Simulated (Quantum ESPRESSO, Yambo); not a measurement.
# Te2W (2H monolayer): G0W0 with Yambo, start to end, part 3 of 3

How does a plane-wave GW calculation on Te2W (2H monolayer) run from the first input to the gap?

Quantum ESPRESSO 7.5 and Yambo 5.3.0; PBE and many-body steps on it, plane waves. Known limits of the many-body steps: not at the basis limit; no spin-orbit coupling.

So far. Step 3 (Bands along the symmetry lines): The gap is 1.053 eV, as in the run before at this level. Step 4 (Empty states on the mesh, 6×6×1 mesh, 118 bands): On this mesh the gap is 1.053 eV.

## Step 6: Screening and self-energy, 6×6×1 mesh, 118 bands, screening to 108.8 eV

G0W0 replaces the xc potential by the self-energy, built once from these orbitals. Only a window of levels is corrected, while the sums run over the empty bands that the input names.

This step: G0W0 on PBE, plane waves, norm-conserving pseudopotentials.

File gw1.in:

```
HF_and_locXC
gw0
dyson
ppa
em1d
rim_cut
rim_w
RandQpts= 3000000
RandGvec= 100 RL
CUTGeo= "slab z"
RandGvecW= 9 RL
EXXRLvcs= 88 Ry
VXCRLvcs= 352 Ry
Chimod= "HARTREE"
% BndsRnXp
 1 | 118 |
%
NGsBlkXp= 8 Ry
% LongDrXp
 1 | 1 | 0 |
%
% GbndRnge
 1 | 118 |
%
DysSolver= "n"
ExtendOut
PPAPntXp= 27.21138 eV
% QPkrange
 7 | 7 | 30 | 33 |
 1 | 1 | 30 | 33 |
%
```

Run with:

```
$ OMP_NUM_THREADS=2 mpirun -n 4 yambo -F gw1.in -J gw1 -C gw1 > gw1.log
```

Output:

```text
 Yambo, version 5.3.0

 [02] CORE Variables Setup
 =========================

  [... cell, symmetries and grids as in the set-up ...]

  [02.05] Energies & Occupations
  ==============================

  [X] === General ===
  [X] Electronic Temperature                        :  0.000000  0.000000 [eV K]
  [X] Bosonic    Temperature                        :  0.000000  0.000000 [eV K]
  [X] Finite Temperature mode                       : no
  [X] El. density                                   :  0.33173E+24 [cm-3]
  [X] Fermi Level                                   :  2.905406 [eV]

  [X] === Gaps and Widths ===
  [X] Conduction Band Min                           :  1.052790 [eV]
  [X] Valence Band Max                              :  0.000000 [eV]
  [X] Filled Bands                                  :  31
  [X] Empty Bands                                   :   32  118
  [X] Direct Gap                                    :  1.052790 [eV]
  [X] Direct Gap localized at k                     :   7
  [X] Indirect Gap                                  :  1.052790 [eV]
  [X] Indirect Gap between kpts                     :   7   7
  [X] Last valence band width                       :  0.858518 [eV]
  [X] 1st conduction band width                     :  1.955907 [eV]

 [03] Transferred momenta grid and indexing
 ==========================================

 IBZ Q-points                                      :   7
 BZ  Q-points                                      :   36

 K/Q-points units:
 rlu = crystal or reduced units; cc = cartesian coordinates; iku = interal k-units

 Q [1]          [rlu]:  0.000000  0.000000  0.000000
 Q [2]          [rlu]:  0.59066E-17  0.16667       0.0000
 Q [3]          [rlu]:  0.11813E-16  0.33333       0.0000
 Q [4]          [rlu]: -0.17720E-16 -0.50000       0.0000
 Q [5]          [rlu]:  0.166667  0.166667  0.000000
 Q [6]          [rlu]:  0.166667  0.333333  0.000000
 Q [7]          [rlu]:  0.333333  0.333333  0.000000

 [04] Coloumb potential Random Integration (RIM)
 ===============================================

 Performing RIM of v_slab

  [04.01] RIM initialization
  ==========================

  * Diagonal components only detected *

  8 x (sBL volume)        :  0.043705 [a.u.]
  sBZ random points       :  3000000
  Points outside the sBZ  :  24000829
  RL volume               :  0.196672 [a.u.]
  Integrated volume       :  0.196665 [a.u.]

  [04.02] RIM integrals
  =====================

  Gamma point sphere radius             :  0.042169 [a.u.]
  Points outside the sphere             :  2398884
  [Int_sBZ(q=0) 1/q^2]*(Vol_sBZ)^(-1/3) =:  7.596496
                                 should be <:  7.795600

  Summary of Coulomb integrals for non-metallic bands |Q|[au] RIM/Bare

  Q [1] 0.100000E-4 0.974459 * Q [2] 0.179593 1.054438
  Q [5] 0.311063 1.038380 * Q [3] 0.359185 1.031514
  Q [6] 0.475157 1.019609 * Q [4] 0.538778 1.015503
  Q [7] 0.622127 1.011610
  Non-periodic chartesian directions : none
  Optical renormalization            :  32.12534 [au]
  Polarizability dimension           : length

 [05] Coloumb potential CutOffslab
 =================================

 Cut directionsZ
 Slab Cutoff:Z
 Symmetry test passed : yes

 [06] Dipoles
 ============

  [06.01] Setup: observables and procedures
  =========================================

  [WARNING] [x,Vnl] slows the Dipoles computation. To neglect it rename the ns.kb_pp file

 [07] Dynamic Dielectric Matrix (PPA)
 ====================================

 [WR./gw1//ndb.pp]---------------------------------------------------------------
  Brillouin Zone Q/K grids (IBZ/BZ)                :    7   36    7   36
  RL vectors                                       :  21041 [WF]
  Coulomb cutoff potential                         : slab z
  Electronic Temperature                           :  0.000000 [K]
  Bosonic    Temperature                           :  0.000000 [K]
  PPA    diel. fun.  energies                      : Perdew, Burke & Ernzerhof(X)+Perdew, Burke & Ernzerhof(C)
  wavefunctions                                    : Perdew, Burke & Ernzerhof(X)+Perdew, Burke & Ernzerhof(C)
  Global Gauge                                     : length
  X matrix size                                    :   443
  X band range                                     :    1  118
  X e/h energy range                               : -1.000000 -1.000000 [eV]
  X Time ordering                                  : R
  X Hxc Kernel                                     : HARTREE
  X Drude frequency                                :  0.000000  0.000000
  X poles                                          :  100.0000 [o/o]
  RL vectors in the sum                            :  21041
  [r,Vnl] included                                 : yes
  Field direction                                  :  0.707107E-5  0.707107E-5   0.00000
  BZ energy Double Grid                            : no
  BZ energy DbGd points                            : 0
  BZ Q point size factor                           : -1.000000
  X Optical Averaged directions                    : none

 [08] Local Exchange-Correlation + Non-Local Fock
 ================================================

 [VXC] Plane waves :  140513
 [EXS] Plane waves :  17501

 QP @ state[ 1 ] K range:  1  1
 QP @ state[ 1 ] b range:   30   33
 QP @ state[ 2 ] K range:   7   7
 QP @ state[ 2 ] b range:   30   33

 [xc] Functional : Perdew, Burke & Ernzerhof(X)+Perdew, Burke & Ernzerhof(C)
 [xc] LIBXC used to calculate xc functional
  PP Number of Atomic Species                      :  2
  NLCC RL compoments                               :  140513
  PP Number of Atomic Species                      :  2
  NLCC RL compoments                               :  140513

 [xc] E_xc :  -48.53661 [Ha]
      E_xc :  -97.07323 [Ry]

  Local XC kind (lXC) : Perdew, Burke & Ernzerhof(X)+Perdew, Burke & Ernzerhof(C)
  Non-Local XC kind (nlXC) : Hartree-Fock

  Corrections @ K [1] :  [eV]
 <30|nlXC|30> = -16.56302  0.35512E-17 <30|lXC|30> = -15.69488 -0.75527E-15
 <31|nlXC|31> = -14.81867  0.49395E-17 <31|lXC|31> = -14.15311  0.000000
 <32|nlXC|32> = -10.57864  0.34898E-17 <32|lXC|32> = -14.71703  0.18882E-15
 <33|nlXC|33> = -10.57862 -0.19070E-18 <33|lXC|33> = -14.71704 -0.18882E-15

  Corrections @ K [7] :  [eV]
 <30|nlXC|30> = -16.28234 -0.34245E-17 <30|lXC|30> = -14.08970  0.18882E-15
 <31|nlXC|31> = -14.70628 -0.66930E-18 <31|lXC|31> = -14.67860 -0.94408E-16
 <32|nlXC|32> = -11.44462  0.24854E-17 <32|lXC|32> = -15.56567  0.18882E-15
 <33|nlXC|33> = -9.682335 -0.15511E-17 <33|lXC|33> = -13.95756  0.000000

  [08.01] Hartree-Fock occupations report
  =======================================

  [Hartree-Fock] === General ===
  [Hartree-Fock] Electronic Temperature             :  0.000000  0.000000 [eV K]
  [Hartree-Fock] Bosonic    Temperature             :  0.000000  0.000000 [eV K]
  [Hartree-Fock] Finite Temperature mode            : no
  [Hartree-Fock] El. density                        :  0.33173E+24 [cm-3]
  [Hartree-Fock] Fermi Level                        :  2.905406 [eV]

  [Hartree-Fock] === Gaps and Widths ===
  [Hartree-Fock] Conduction Band Min                :  1.342325 [eV]
  [Hartree-Fock] Valence Band Max                   : -0.027683 [eV]
  [Hartree-Fock] Filled Bands                       :  31
  [Hartree-Fock] Empty Bands                        :   32  118
  [Hartree-Fock] Direct Gap                         :  1.971564 [eV]
  [Hartree-Fock] Direct Gap localized at k          :   5
  [Hartree-Fock] Indirect Gap                       :  1.370008 [eV]
  [Hartree-Fock] Indirect Gap between kpts          :   7   5
  [Hartree-Fock] Last valence band width            :  1.147388 [eV]
  [Hartree-Fock] 1st conduction band width          :  5.804766 [eV]

 [09] Dyson equation: Newton solver
 ==================================

  [09.01] RIM-W interpolation
  ===========================

  [WARNING] RIM-W works only for 2D semiconductors with slab cutoff
  Found compatible q grid: 2D
  q_min[ 1 ]:  0.16667      0.29137E-11   0.0000     [rlu]
   0.166667  0.083333  0.000000 [iku]
  q_min[ 2 ]:  0.59066E-17  0.16667       0.0000     [rlu]
   0.59066E-17  0.16667       0.0000     [iku]
  G-vectors :   9
  G-vectors loaded:   63
  Number of interpolated frequencies:  2

  Evaluating coefficients q = 0
  Evaluating coefficients q = 0

  [09.02] RIM-W integrals
  =======================

  8 x (sBL volume)        :  0.043705 [a.u.]
  sBZ random points       :  3000000
  Points outside the sBZ  :  24000829
  RL volume               :  0.196672 [a.u.]
  Integrated volume       :  0.196665 [a.u.]

  [09.03] RIM integrals
  =====================

  Comparison between head Wc = W - v averages: < Wc > [au] RIM-W/RIM

   < -Wc [Q = 1] > 0.427114E-1 0.847435E-4 * < -Wc [Q = 2] > 0.005417 0.005234
   < -Wc [Q = 3] > 0.967608E-3 0.949328E-3 * < -Wc [Q = 4] > 0.330500E-3 0.327154E-3
   < -Wc [Q = 5] > 0.001403 0.001370 * < -Wc [Q = 6] > 0.465010E-3 0.459892E-3
   < -Wc [Q = 7] > 0.223781E-3 0.222295E-3

  Comparison between head Wc = W - v averages: < Wc > [au] RIM-W/RIM

   < -Wc [G = 1,G`=0] > 0.427114E-1 0.847435E-4 * < -Wc [G = 2,G`=0] >-0.002461 0.000000
   < -Wc [G = 3,G`=0] >-0.002461 0.000000 * < -Wc [G = 4,G`=0] >-0.347402E-4  0.00000
   < -Wc [G = 5,G`=0] >-0.347402E-4  0.00000 * < -Wc [G = 6,G`=0] > 0.174971E-3  0.00000
   < -Wc [G = 7,G`=0] > 0.174971E-3  0.00000 * < -Wc [G = 8,G`=0] >-0.176176E-4  0.00000
   < -Wc [G = 9,G`=0] >-0.176176E-4  0.00000

 [10] G0W0 (W PPA)
 =================

 [  GW  ] Bands range     :    1  118
 [GW/PPA] G damping       :  0.100000 [eV]

 QP @ state[ 1 ] K range:  1  1
 QP @ state[ 1 ] b range:   30   33
 QP @ state[ 2 ] K range:   7   7
 QP @ state[ 2 ] b range:   30   33

  Sc/G bands                                       :    1  118
  Sc/G damping                                     :  0.100000 ev
  Sc bands terminator                              : no
  Sx RL components                                 :  17501

  QP @ state[ 1 ] K range                          :  1  1
  QP @ state[ 1 ] b range                          :   30   33
  QP @ state[ 2 ] K range                          :   7   7
  QP @ state[ 2 ] b range                          :   30   33
  GF energies kind                                 : Perdew, Burke & Ernzerhof(X)+Perdew, Burke & Ernzerhof(C)
  GF WF`s kind                                     : Perdew, Burke & Ernzerhof(X)+Perdew, Burke & Ernzerhof(C)
  Xs energies kind                                 : Perdew, Burke & Ernzerhof(X)+Perdew, Burke & Ernzerhof(C)
  Xs WF`s kind                                     : Perdew, Burke & Ernzerhof(X)+Perdew, Burke & Ernzerhof(C)

 [14] Game Over & Game summary
```

Numbers from this step:

```
G0W0 gap on the points computed              : 1.762 eV
starting gap on the mesh                     : 1.053 eV
k of the valence top                         : 0.3333, 0.3333, 0
k of the conduction bottom                   : 0.3333, 0.3333, 0
least direct G0W0 gap on the computed points : 1.762 eV
Z at the valence top                         : 0.7327
Z at the conduction bottom                   : 0.7273
```

The gap on the mesh goes from 1.05 eV to 1.76 eV, a correction of +0.71 eV.

Limits: finite bands, cutoff and mesh; no spin-orbit coupling. v1 is the top filled band, c1 the lowest empty one. The levels before and after the correction (eV, zero at the valence-band top of each column):

```
           conduction bottom  valence top
Kohn-Sham               1.05         0.00
     G0W0               1.76         0.00
```

```
                        level  energy (eV)
Kohn-Sham  (0.333 0.333 0) v2       -1.895
Kohn-Sham  (0.333 0.333 0) v1        0.000
Kohn-Sham  (0.333 0.333 0) c1        1.053
Kohn-Sham  (0.333 0.333 0) c2        2.066
     G0W0  (0.333 0.333 0) v2       -2.303
     G0W0  (0.333 0.333 0) v1        0.000
     G0W0  (0.333 0.333 0) c1        1.762
     G0W0  (0.333 0.333 0) c2        2.680
```

## Step 7: Where the time went

Times are wall times on the hardware named with each run, good to a factor of about two.

```
                          step     time  memory (GiB)
                  ground state     55 s           1.6
bands along the symmetry lines     16 s           1.3
      empty states on the mesh     34 s           1.2
```

## Step 8: Outcome

| Property | Result |
| --- | --- |
| PBE gap | 1.05 eV, direct |
| G0W0 gap on the mesh | 1.76 eV |
| GW settings | 6×6×1 mesh, 118 bands, screening to 108.8 eV, Godby-Needs plasmon pole |
| known limits | not at the basis limit; no spin-orbit coupling |

What this shows: G0W0 moves the gap on the mesh from 1.05 eV to 1.76 eV (+0.71 eV), with Z of 0.73 and 0.73 at the edges. Only 2 of the mesh's irreducible points were corrected, so a valley elsewhere could overtake. The dearest step here is «screening and self-energy». Bands and cutoff are finite, so the gap is not at the basis limit. The miss can reach some tenths of an eV and take either sign; the mesh is an error of its own. In the G0W0 run levels were corrected at 2 k points alone, so a gap called «on the mesh» is the least over those, and an edge elsewhere would be missed. The many-body steps are scalar-relativistic: spin-orbit coupling is not in them.

[Paths, hosts, dates, memory and timing lines, banners, echoed tables and standing remarks are left out of the program output.]

[Logs are printed without paths, hosts, clocks, repeated set-up lines and the standing remarks that a program may print on its own settings, such as how far it seeks lower states.]

[Runs of the session that timed out or met a known fault of the program may be left out.]

[Hosts, paths, dates, database ids (printed as entryN), source tags and the programs' standing remarks are cut or masked in the printed files.]
